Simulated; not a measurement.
Two G0W0 runs on CF/CF (chair bilayer).

The cell holds 8 atoms: 4 C and 4 F. Cell: a = 2.578 Å, b = 2.578 Å, c = 41.400 Å, α = 90.0°, β = 90.0°, γ = 120.0°. Regions: layer 1 (CF), 4 atoms (2 C and 2 F); layer 2 (CF), 4 atoms (2 C and 2 F). Vacuum lies along c.

```xyz
8
Lattice="2.5775 0.0000 0.0000 -1.2888 2.2322 0.0000 0.0000 0.0000 41.4000" Properties=species:S:1:pos:R:3
C     0.0000    1.4881   18.0142
C     1.2888    0.7441   17.5210
F     0.0000    1.4881   19.3774
F     1.2888    0.7441   16.1574
C     0.0000    1.4881   23.8790
C     1.2888    0.7441   23.3858
F     0.0000    1.4881   25.2426
F     1.2888    0.7441   22.0226
```

The structure was relaxed with PBEsol-D3(BJ). The runs that relaxed it are not among those shown.

The first (start PBEsol, 6×6×1 mesh, 220 empty bands, screening to 55 eV, PAW set soft_1 files; 4 threads of Arm Neoverse V2, shared host) gave, on its mesh: starting gap 2.95 eV, G0W0 gap 6.26 eV, mean of 1 + 4πα/V (set by the cell height) 1.47, 25 s.

Q: The second changes empty bands from 220 to 88 and screening cutoff (eV) from 55.0 to 30. What does it give?

It gave: starting gap 2.95 eV, G0W0 gap 6.64 eV, mean of 1 + 4πα/V (set by the cell height) 1.47, 10 s. The G0W0 gap moves by +0.37 eV, +0.00 eV from the start and +0.37 eV from the correction. Σc changes by −0.12 eV at the valence top and +0.26 eV at the conduction bottom, and Σx − Vxc between them by +0.00 eV.

Limits: not at the basis limit; coarse mesh for a sheet.

[Paths, hosts, dates, memory and timing lines, banners, echoed tables and standing remarks are left out of the program output.]

[Logs are printed without paths, hosts, clocks, repeated set-up lines and the standing remarks that a program may print on its own settings, such as how far it seeks lower states.]

[Runs of the session that timed out or met a known fault of the program may be left out.]

[Cells called generated may have been cut or substituted from an entry of the Crystallography Open Database or the Materials Project.]

[Hosts, paths, dates, database ids (printed as entryN), source tags and the programs' standing remarks are cut or masked in the printed files.]
